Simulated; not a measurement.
Two G0W0 runs on GaS/GaS (GaSe type bilayer).

The cell holds 8 atoms: 4 Ga and 4 S. Cell: a = 3.591 Å, b = 3.591 Å, c = 49.100 Å, α = 90.0°, β = 90.0°, γ = 120.0°. Regions: layer 1 (GaS), 4 atoms (2 Ga and 2 S); layer 2 (GaS), 4 atoms (2 Ga and 2 S). Vacuum lies along c.

```xyz
8
Lattice="3.5910 0.0000 0.0000 -1.7955 3.1099 0.0000 0.0000 0.0000 49.1000" Properties=species:S:1:pos:R:3
Ga    0.0000    2.0733   21.6240
Ga    0.0000    2.0733   19.1748
S     1.7955    1.0366   22.7150
S     1.7955    1.0366   18.0823
Ga    0.0000    0.0000   29.9252
Ga    0.0000    0.0000   27.4760
S     1.7955    1.0366   31.0177
S     1.7955    1.0366   26.3850
```

The structure was relaxed with PBE-D3(BJ). The runs that relaxed it are not among those shown.

The first (start PBE, 6×6×1 mesh, 507 empty bands, screening to 55 eV, PAW set soft_1 files; 4 threads of Arm Neoverse N1, shared host) gave, on its mesh: starting gap 2.24 eV, G0W0 gap 3.25 eV, mean of 1 + 4πα/V (set by the cell height) 2.32, 12 min.

Question: The second changes empty bands from 507 to 204 and screening cutoff (eV) from 55.0 to 30. What does it give?

It gave: starting gap 2.24 eV, G0W0 gap 3.15 eV, mean of 1 + 4πα/V (set by the cell height) 2.34, 3.3 min. The G0W0 gap moves by −0.10 eV, +0.00 eV from the start and −0.10 eV from the correction. Σc changes by +0.28 eV at the valence top and +0.18 eV at the conduction bottom, and Σx − Vxc between them by +0.00 eV.

Limits: not at the basis limit; coarse mesh for a sheet; no spin-orbit coupling.

[Paths, hosts, dates, memory and timing lines, banners, echoed tables and standing remarks are left out of the program output.]

[Logs are printed without paths, hosts, clocks, repeated set-up lines and the standing remarks that a program may print on its own settings, such as how far it seeks lower states.]

[Runs of the session that timed out or met a known fault of the program may be left out.]

[Cells called generated may have been cut or substituted from an entry of the Crystallography Open Database or the Materials Project.]

[Hosts, paths, dates, database ids (printed as entryN), source tags and the programs' standing remarks are cut or masked in the printed files.]
